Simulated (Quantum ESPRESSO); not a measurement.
# Fe3Co with and without spin polarisation

Aim: the moments that Fe3Co holds when they start parallel.

Method: PBE; plane waves with GBRV 1.5 PBE potentials, no spin-orbit coupling, in Quantum ESPRESSO 7.5.

## Step 1: The starting structure

The structure is tetragonal, space group P4/mmm (No. 123). Conventional cell: a = 2.857 Å, b = 2.857 Å, c = 5.714 Å, α = 90.00°, β = 90.00°, γ = 90.00°. Nearest to Fe lie 4 Co at 2.47 Å and 4 Fe at 2.47 Å. Nearest to Fe lie 8 Fe at 2.47 Å. Nearest to Co lie 8 Fe at 2.47 Å. Farther neighbours are not listed.

As a file:

```cif
data_structure
_symmetry_space_group_name_H-M 'P 1'
_symmetry_Int_Tables_number 1
_cell_length_a 5.7140
_cell_length_b 5.7140
_cell_length_c 2.8570
_cell_angle_alpha 90.000
_cell_angle_beta 90.000
_cell_angle_gamma 90.000
_cell_volume 93.28
loop_
_atom_site_label
_atom_site_type_symbol
_atom_site_fract_x
_atom_site_fract_y
_atom_site_fract_z
_atom_site_occupancy
Fe1 Fe 0.00000 0.00000 0.00000 1
Fe2 Fe 0.25000 0.25000 0.50000 1
Fe3 Fe 0.00000 0.50000 0.00000 1
Fe4 Fe 0.25000 0.75000 0.50000 1
Fe5 Fe 0.50000 0.00000 0.00000 1
Co6 Co 0.75000 0.25000 0.50000 1
Fe7 Fe 0.50000 0.50000 0.00000 1
Co8 Co 0.75000 0.75000 0.50000 1
```

The cell was typed by rule, not taken from a database of measured structures.

## Step 2: Start 1: ferro ++++++++

The signs are those of the starting moments on the seeded atoms, the atoms that are given a moment.

Contents of pw.in:

```
&CONTROL
  calculation = 'scf'
  prefix = 'pwscf'
  outdir = './tmp'
  pseudo_dir = './pseudo'
  disk_io = 'nowf'
/
&SYSTEM
  ibrav = 0
  celldm(1) = 8
  nat = 8
  ntyp = 2
  ecutwfc = 40
  ecutrho = 280
  nbnd = 89
  occupations = 'smearing'
  smearing = 'fd'
  degauss = 0.00367493
  nspin = 2
  starting_magnetization(1) = 0.1562
  starting_magnetization(2) = 0.1
/
&ELECTRONS
  conv_thr = 1.6d-08
  electron_maxstep = 150
  mixing_beta = 0.3
/
ATOMIC_SPECIES
Fe     55.8450 fe_pbe_v1.5.uspp.F.UPF
Co     58.9332 co_pbe_v1.2.uspp.F.UPF
CELL_PARAMETERS alat
   1.3497368845140    0.0000000000000    0.0000000000000
   0.0000000000000    1.3497368845140    0.0000000000000
   0.0000000000000    0.0000000000000    0.6748684422570
ATOMIC_POSITIONS crystal
Fe      0.0000000000    0.0000000000    0.0000000000
Fe      0.2500000000    0.2500000000    0.5000000000
Fe      0.0000000000    0.5000000000    0.0000000000
Fe      0.2500000000    0.7500000000    0.5000000000
Fe      0.5000000000    0.0000000000    0.0000000000
Co      0.7500000000    0.2500000000    0.5000000000
Fe      0.5000000000    0.5000000000    0.0000000000
Co      0.7500000000    0.7500000000    0.5000000000
K_POINTS automatic
6 6 11 0 0 0
```

On the command line:

```console
$ OMP_NUM_THREADS=1 mpirun -n 4 pw.x -nk 4 -in pw.in > pw.out
```

Log:

```text
Program PWSCF v.7.5 starts

     Found identity + (  0.0000 -0.5000  0.0000) symmetry
     This is a supercell, fractional translations are disabled
     Message from routine setup:
     using ibrav=0 with symmetry is DISCOURAGED, use correct ibrav instead

     K-points division:     npool     =       4
     Subspace diagonalization in iterative solution of the eigenvalue problem:

     G-vector sticks info
     --------------------
     sticks:   dense  smooth     PW     G-vecs:    dense   smooth      PW
     Sum        2593    1481    441                49925    21525    3581

     Using Slab Decomposition

     bravais-lattice index     =            0
     lattice parameter (alat)  =       8.0000  a.u.
     unit-cell volume          =     629.4878 (a.u.)^3
     number of atoms/cell      =            8
     number of atomic types    =            2
     number of electrons       =       130.00
     number of Kohn-Sham states=           89
     kinetic-energy cutoff     =      40.0000  Ry
     charge density cutoff     =     280.0000  Ry
     scf convergence threshold =      1.6E-08
     mixing beta               =       0.3000
     number of iterations used =            8  plain     mixing
     Exchange-correlation= SLA  PW   PBE  PBE
                           (   1   4   3   4   0   0   0)

     celldm(1)=   8.000000  celldm(2)=   0.000000  celldm(3)=   0.000000
     celldm(4)=   0.000000  celldm(5)=   0.000000  celldm(6)=   0.000000

     crystal axes: (cart. coord. in units of alat)
               a(1) = (   1.349737   0.000000   0.000000 )
               a(2) = (   0.000000   1.349737   0.000000 )
               a(3) = (   0.000000   0.000000   0.674868 )

     reciprocal axes: (cart. coord. in units 2 pi/alat)
               b(1) = (  0.740885  0.000000  0.000000 )
               b(2) = (  0.000000  0.740885  0.000000 )
               b(3) = (  0.000000  0.000000  1.481770 )

     PseudoPot. # 1 for Fe read from file:
     fe_pbe_v1.5.uspp.F.UPF
     Pseudo is Ultrasoft + core correction, Zval = 16.0
     Generated by new atomic code, or converted to UPF format
     Using radial grid of  861 points,  6 beta functions with:
                l(1) =   0
                l(2) =   0
                l(3) =   1
                l(4) =   1
                l(5) =   2
                l(6) =   2
     Q(r) pseudized with  8 coefficients,  rinner =    1.000   1.000   1.000
                                                       1.000   1.000

     PseudoPot. # 2 for Co read from file:
     co_pbe_v1.2.uspp.F.UPF
     Pseudo is Ultrasoft + core correction, Zval = 17.0
     Generated by new atomic code, or converted to UPF format
     Using radial grid of  863 points,  6 beta functions with:
                l(1) =   0
                l(2) =   0
                l(3) =   1
                l(4) =   1
                l(5) =   2
                l(6) =   2
     Q(r) pseudized with  8 coefficients,  rinner =    1.200   1.200   1.200
                                                       1.200   1.200

     atomic species   valence    mass     pseudopotential
     Fe               16.00    55.84500     Fe( 1.00)
     Co               17.00    58.93320     Co( 1.00)

     Starting magnetic structure
     atomic species   magnetization
     Fe              0.156
     Co              0.100

      4 Sym. Ops. (no inversion) found

   Cartesian axes

     site n.     atom                  positions (alat units)
         1        Fe     tau(   1) = (   0.0000000   0.0000000   0.0000000  )
         2        Fe     tau(   2) = (   0.3374342   0.3374342   0.3374342  )
         3        Fe     tau(   3) = (   0.0000000   0.6748684   0.0000000  )
         4        Fe     tau(   4) = (   0.3374342   1.0123027   0.3374342  )
         5        Fe     tau(   5) = (   0.6748684   0.0000000   0.0000000  )
         6        Co     tau(   6) = (   1.0123027   0.3374342   0.3374342  )
         7        Fe     tau(   7) = (   0.6748684   0.6748684   0.0000000  )
         8        Co     tau(   8) = (   1.0123027   1.0123027   0.3374342  )

     number of k points=    96  Fermi-Dirac smearing, width (Ry)=  0.0037
                       cart. coord. in units 2pi/alat
        k(    1) = (   0.0000000   0.0000000   0.0000000), wk =   0.0025253
        k(    2) = (   0.0000000   0.0000000   0.1347064), wk =   0.0050505
        k(    3) = (   0.0000000   0.0000000   0.2694128), wk =   0.0050505
        k(    4) = (   0.0000000   0.0000000   0.4041192), wk =   0.0050505
        k(    5) = (   0.0000000   0.0000000   0.5388256), wk =   0.0050505
        [... 91 further k-points ...]

     Dense  grid:    49925 G-vectors     FFT dimensions: (  60,  60,  30)

     Smooth grid:    21525 G-vectors     FFT dimensions: (  45,  45,  24)

     Check: negative core charge=   -0.000063
     Generating pointlists ...
     new r_m :   0.2411 (alat units)  1.9287 (a.u.) for type    1
     new r_m :   0.2411 (alat units)  1.9287 (a.u.) for type    2

     Initial potential from superposition of free atoms

     starting charge     122.0000, renormalised to     130.0000
     Starting wfcs are  104 randomized atomic wfcs

     Self-consistent Calculation

     iteration #  1     ecut=    40.00 Ry     beta= 0.30
     Davidson diagonalization with overlap
     ethr =  1.00E-02,  avg # of iterations =  2.9

     total energy              =   -2070.65041354 Ry
     estimated scf accuracy    <      81.17266361 Ry

     total magnetization       =     8.01 Bohr mag/cell
     absolute magnetization    =     8.31 Bohr mag/cell

     iteration #  2     ecut=    40.00 Ry     beta= 0.30
     Davidson diagonalization with overlap
     ethr =  1.00E-02,  avg # of iterations =  3.0

     total energy              =   -2089.55579553 Ry
     estimated scf accuracy    <     194.97806396 Ry

     total magnetization       =     5.93 Bohr mag/cell
     absolute magnetization    =     6.39 Bohr mag/cell

     iteration #  3     ecut=    40.00 Ry     beta= 0.30
     Davidson diagonalization with overlap
     ethr =  1.00E-02,  avg # of iterations =  3.7

     total energy              =   -2095.52433354 Ry
     estimated scf accuracy    <      56.91839037 Ry

     total magnetization       =     8.05 Bohr mag/cell
     absolute magnetization    =     8.26 Bohr mag/cell

     [... further iterations left out ...]

     iteration # 29     ecut=    40.00 Ry     beta= 0.30
     Davidson diagonalization with overlap
     ethr =  2.69E-10,  avg # of iterations =  1.2

     total energy              =   -2099.09078593 Ry
     estimated scf accuracy    <       0.00000016 Ry

     total magnetization       =    18.93 Bohr mag/cell
     absolute magnetization    =    20.19 Bohr mag/cell

     iteration # 30     ecut=    40.00 Ry     beta= 0.30
     Davidson diagonalization with overlap
     ethr =  1.26E-10,  avg # of iterations =  1.4

     total energy              =   -2099.09078593 Ry
     estimated scf accuracy    <       0.00000010 Ry

     total magnetization       =    18.93 Bohr mag/cell
     absolute magnetization    =    20.19 Bohr mag/cell

     iteration # 31     ecut=    40.00 Ry     beta= 0.30
     Davidson diagonalization with overlap
     ethr =  7.88E-11,  avg # of iterations =  1.1

     total energy              =   -2099.09078594 Ry
     estimated scf accuracy    <       0.00000012 Ry

     total magnetization       =    18.93 Bohr mag/cell
     absolute magnetization    =    20.19 Bohr mag/cell

     iteration # 32     ecut=    40.00 Ry     beta= 0.30
     Davidson diagonalization with overlap
     ethr =  7.88E-11,  avg # of iterations =  1.0

     Magnetic moment per site  (integrated on atomic sphere of radius R)
     atom   1 (R=0.241)  charge= 14.3806  magn=  2.6883
     atom   2 (R=0.241)  charge= 14.4209  magn=  2.5052
     atom   3 (R=0.241)  charge= 14.3806  magn=  2.6882
     atom   4 (R=0.241)  charge= 14.4209  magn=  2.5052
     atom   5 (R=0.241)  charge= 14.3807  magn=  2.6882
     atom   6 (R=0.241)  charge= 15.5318  magn=  1.8492
     atom   7 (R=0.241)  charge= 14.3806  magn=  2.6883
     atom   8 (R=0.241)  charge= 15.5318  magn=  1.8492

     End of self-consistent calculation

     Number of k-points >= 100: set verbosity='high' to print the bands.

     the Fermi energy is    17.6729 ev

!    total energy              =   -2099.09078595 Ry
     estimated scf accuracy    <          3.4E-09 Ry
     smearing contrib. (-TS)   =      -0.00206159 Ry
     internal energy E=F+TS    =   -2099.08872435 Ry

     The total energy is F=E-TS. E is the sum of the following terms:
     one-electron contribution =   -1020.46217730 Ry
     hartree contribution      =     586.47455387 Ry
     xc contribution           =    -240.81003775 Ry
     ewald contribution        =   -1424.29106318 Ry

     total magnetization       =    18.93 Bohr mag/cell
     absolute magnetization    =    20.19 Bohr mag/cell

     convergence has been achieved in  32 iterations

=------------------------------------------------------------------------------=
   JOB DONE.
=------------------------------------------------------------------------------=
```

It took 12 min on 4 MPI ranks of Intel Xeon at 2.70GHz, shared host; peak memory 1.2 GiB; 49 min of CPU time.

Spin moment in the atom's sphere by atom:

| atom | spin moment in the atom's sphere (μB) |
| --- | --- |
| Fe1 | 2.69 |
| Fe2 | 2.51 |
| Fe3 | 2.69 |
| Fe4 | 2.51 |
| Fe5 | 2.69 |
| Co6 | 1.85 |
| Fe7 | 2.69 |
| Co8 | 1.85 |

Numbers from this step:

| Item | Value |
| --- | --- |
| smearing term TS | 0.02805 eV |
| magnetization | 18.93 μB |
| absolute magnetization | 20.19 μB |
| final state | ferromagnetic |

Spin density in the ab plane at fractional z = 0.500, with atoms of Fe and Co within 0.2 Å of it.

Values in e/Å³, 16 rows by 16 columns, each cell a mean:
```
0.0 0.0 0.0 0.0 0.0 0.0 0.0 0.0 0.0 0.0 0.0 0.0 0.0 0.0 0.0 0.0
0.0 0.0 0.0 0.2 0.3 0.1 0.0 0.0 0.0 0.0 0.0 0.1 0.2 0.1 0.0 0.0
0.0 0.0 0.3 1.3 1.9 0.7 0.1 0.0 0.0 0.0 0.2 1.0 1.5 0.5 0.1 0.0
0.0 0.1 0.8 3.4 4.6 1.9 0.3 0.0 0.0 0.0 0.6 3.0 4.5 1.5 0.2 0.0
0.0 0.1 0.5 2.3 3.4 1.3 0.2 0.0 0.0 0.0 0.4 1.9 3.0 1.0 0.1 0.0
0.0 0.0 0.1 0.5 0.7 0.3 0.1 0.0 0.0 0.0 0.1 0.4 0.6 0.2 0.0 0.0
0.0 0.0 0.0 0.1 0.1 0.0 0.0 0.0 0.0 0.0 0.0 0.0 0.0 0.0 0.0 0.0
0.0 0.0 0.0 0.0 0.0 0.0 0.0 0.0 0.0 0.0 0.0 0.0 0.0 0.0 0.0 0.0
0.0 0.0 0.0 0.0 0.0 0.0 0.0 0.0 0.0 0.0 0.0 0.0 0.0 0.0 0.0 0.0
0.0 0.0 0.0 0.2 0.3 0.1 0.0 0.0 0.0 0.0 0.0 0.1 0.2 0.1 0.0 0.0
0.0 0.0 0.3 1.3 1.9 0.7 0.1 0.0 0.0 0.0 0.2 1.0 1.5 0.5 0.1 0.0
0.0 0.1 0.8 3.4 4.6 1.9 0.3 0.0 0.0 0.0 0.6 3.0 4.5 1.5 0.2 0.0
0.0 0.1 0.5 2.3 3.4 1.3 0.2 0.0 0.0 0.0 0.4 1.9 3.0 1.0 0.1 0.0
0.0 0.0 0.1 0.5 0.7 0.3 0.1 0.0 0.0 0.0 0.1 0.4 0.6 0.2 0.0 0.0
0.0 0.0 0.0 0.1 0.1 0.0 0.0 0.0 0.0 0.0 0.0 0.0 0.0 0.0 0.0 0.0
0.0 0.0 0.0 0.0 0.0 0.0 0.0 0.0 0.0 0.0 0.0 0.0 0.0 0.0 0.0 0.0
```
Columns run along a (5.7 Å), rows up along b (5.7 Å). Atoms in or near the plane, at fractional coordinates: Fe at (0.25, 0.25), Fe at (0.25, 0.75), Co at (0.75, 0.25), Co at (0.75, 0.75).

Valence density in the ab plane at fractional z = 0.500, with atoms of Fe and Co within 0.2 Å of it. It is the smooth field of the valence electrons, not physical close to the nuclei.

Ten steps, logarithmic in the rise over the least value, from '0' (0 e/Å³) to '9' (34 e/Å³), each cell a mean:
```
0000000000000000
0012210000122100
0036751000367510
0158972001599720
0048862000489620
0024531000245310
0000100000000000
0000000000000000
0000000000000000
0012210000122100
0036751000367510
0158972001599720
0048862000489620
0024531000245310
0000100000000000
0000000000000000
```
Columns run along a (5.7 Å), rows up along b (5.7 Å). Atoms in or near the plane, at fractional coordinates: Fe at (0.25, 0.25), Fe at (0.25, 0.75), Co at (0.75, 0.25), Co at (0.75, 0.75).

## Step 3: Run 2, typed as no spin polarisation

pw.in: that of step 2 with these lines changed.

```diff
@@ -14,3 +14,3 @@
   ecutrho = 280
-  nbnd = 89
+  nbnd = 80
   occupations = 'smearing'
@@ -18,5 +18,2 @@
   degauss = 0.00367493
-  nspin = 2
-  starting_magnetization(1) = 0.1562
-  starting_magnetization(2) = 0.1
 /
```

Log:

```text
[banner, memory and clock lines left out]
Program PWSCF v.7.5 starts

     Found identity + (  0.0000 -0.5000  0.0000) symmetry
     This is a supercell, fractional translations are disabled
     Message from routine setup:
     using ibrav=0 with symmetry is DISCOURAGED, use correct ibrav instead

     bravais-lattice index     =            0
     lattice parameter (alat)  =       8.0000  a.u.
     unit-cell volume          =     629.4878 (a.u.)^3
     number of atoms/cell      =            8
     number of atomic types    =            2
     number of electrons       =       130.00
     number of Kohn-Sham states=           80
     kinetic-energy cutoff     =      40.0000  Ry
     charge density cutoff     =     280.0000  Ry
     scf convergence threshold =      1.6E-08
     mixing beta               =       0.3000
     number of iterations used =            8  plain     mixing
     Exchange-correlation= SLA  PW   PBE  PBE
                           (   1   4   3   4   0   0   0)

     celldm(1)=   8.000000  celldm(2)=   0.000000  celldm(3)=   0.000000
     celldm(4)=   0.000000  celldm(5)=   0.000000  celldm(6)=   0.000000

     crystal axes: (cart. coord. in units of alat)
               a(1) = (   1.349737   0.000000   0.000000 )
               a(2) = (   0.000000   1.349737   0.000000 )
               a(3) = (   0.000000   0.000000   0.674868 )

     reciprocal axes: (cart. coord. in units 2 pi/alat)
               b(1) = (  0.740885  0.000000  0.000000 )
               b(2) = (  0.000000  0.740885  0.000000 )
               b(3) = (  0.000000  0.000000  1.481770 )

     PseudoPot. # 1 for Fe read from file:
     fe_pbe_v1.5.uspp.F.UPF
     Pseudo is Ultrasoft + core correction, Zval = 16.0

     PseudoPot. # 2 for Co read from file:
     co_pbe_v1.2.uspp.F.UPF
     Pseudo is Ultrasoft + core correction, Zval = 17.0

     atomic species   valence    mass     pseudopotential
     Fe               16.00    55.84500     Fe( 1.00)
     Co               17.00    58.93320     Co( 1.00)

      4 Sym. Ops. (no inversion) found

   Cartesian axes

     site n.     atom                  positions (alat units)
         1        Fe     tau(   1) = (   0.0000000   0.0000000   0.0000000  )
         2        Fe     tau(   2) = (   0.3374342   0.3374342   0.3374342  )
         3        Fe     tau(   3) = (   0.0000000   0.6748684   0.0000000  )
         4        Fe     tau(   4) = (   0.3374342   1.0123027   0.3374342  )
         5        Fe     tau(   5) = (   0.6748684   0.0000000   0.0000000  )
         6        Co     tau(   6) = (   1.0123027   0.3374342   0.3374342  )
         7        Fe     tau(   7) = (   0.6748684   0.6748684   0.0000000  )
         8        Co     tau(   8) = (   1.0123027   1.0123027   0.3374342  )

     number of k points=    96  Fermi-Dirac smearing, width (Ry)=  0.0037
                       cart. coord. in units 2pi/alat
        k(    1) = (   0.0000000   0.0000000   0.0000000), wk =   0.0050505
        k(    2) = (   0.0000000   0.0000000   0.1347064), wk =   0.0101010
        k(    3) = (   0.0000000   0.0000000   0.2694128), wk =   0.0101010
        k(    4) = (   0.0000000   0.0000000   0.4041192), wk =   0.0101010
        k(    5) = (   0.0000000   0.0000000   0.5388256), wk =   0.0101010
        [... 91 further k-points ...]

     Dense  grid:    49925 G-vectors     FFT dimensions: (  60,  60,  30)

     Smooth grid:    21525 G-vectors     FFT dimensions: (  45,  45,  24)

     Check: negative core charge=   -0.000063

     Initial potential from superposition of free atoms

     starting charge     122.0000, renormalised to     130.0000
     Starting wfcs are  104 randomized atomic wfcs

     Self-consistent Calculation

     iteration #  1     ecut=    40.00 Ry     beta= 0.30
     Davidson diagonalization with overlap
     ethr =  1.00E-02,  avg # of iterations =  2.8

     total energy              =   -2068.90129038 Ry
     estimated scf accuracy    <      84.48966115 Ry

     iteration #  2     ecut=    40.00 Ry     beta= 0.30
     Davidson diagonalization with overlap
     ethr =  1.00E-02,  avg # of iterations =  3.8

     total energy              =   -2091.10450680 Ry
     estimated scf accuracy    <     202.80644299 Ry

     [... further iterations left out ...]

     iteration # 31     ecut=    40.00 Ry     beta= 0.30
     Davidson diagonalization with overlap
     ethr =  2.54E-10,  avg # of iterations =  1.0

     total energy              =   -2098.71792787 Ry
     estimated scf accuracy    <       0.00000019 Ry

     iteration # 32     ecut=    40.00 Ry     beta= 0.30
     Davidson diagonalization with overlap
     ethr =  1.45E-10,  avg # of iterations =  1.0

     End of self-consistent calculation

     [... lines left out ...]
     the Fermi energy is    17.4552 ev

!    total energy              =   -2098.71792787 Ry
     estimated scf accuracy    <          8.6E-09 Ry
     smearing contrib. (-TS)   =      -0.01962288 Ry
     internal energy E=F+TS    =   -2098.69830499 Ry

     The total energy is F=E-TS. E is the sum of the following terms:
     one-electron contribution =   -1019.92863613 Ry
     hartree contribution      =     585.00750726 Ry
     xc contribution           =    -239.48611295 Ry
     ewald contribution        =   -1424.29106318 Ry

     convergence has been achieved in  32 iterations
```

Run time: 4.7 min. Hardware: 4 MPI ranks; peak memory 0.79 GiB.

Read from the output:

* smearing term TS: 0.2670 eV
* final state: non-magnetic (no spin polarisation)

## Step 4: Ranking

An order is kept where moments of 0.15 μB or more survive with the typed signs; meshes match where a doubled cell samples the same k points as the first cell.

Orders:

| start | final state | typed order kept | energy over the lowest (meV a seeded atom) | largest site moment (μB) | net moment (μB a cell of the first run) | mesh matched | CPU time (s) |
| --- | --- | --- | --- | --- | --- | --- | --- |
| ferro ++++++++ | ferromagnetic | yes | 0 | 2.688 | 18.93 | yes | 2948 |
| no spin polarisation | non-magnetic | - | 634.1 | 0 | 0 | yes | 1125 |

## Step 5: Outcome

| Quantity | Value |
| --- | --- |
| state found | ferromagnetic (from ferro ++++++++) |
| largest site moment | 2.69 μB |
| state without moments | 634 meV a seeded atom higher |

No opposed start was run, so this says nothing of the order that the crystal takes. The cell was built by rule and the atoms were not relaxed, which can move these energies.

[Logs and program files are shortened in this print: banners, set-up blocks, solver, clock and traceback lines can be left out without a mark of their own.]

[Logs are printed without paths, hosts, clocks, repeated set-up lines and the standing remarks that a program may print on its own settings, such as how far it seeks lower states.]

[Hosts, paths, dates, database ids (printed as entryN), source tags and the programs' standing remarks are cut or masked in the printed files.]

[Where a cell is said to come from a database of computed structures, the database is the Materials Project.]
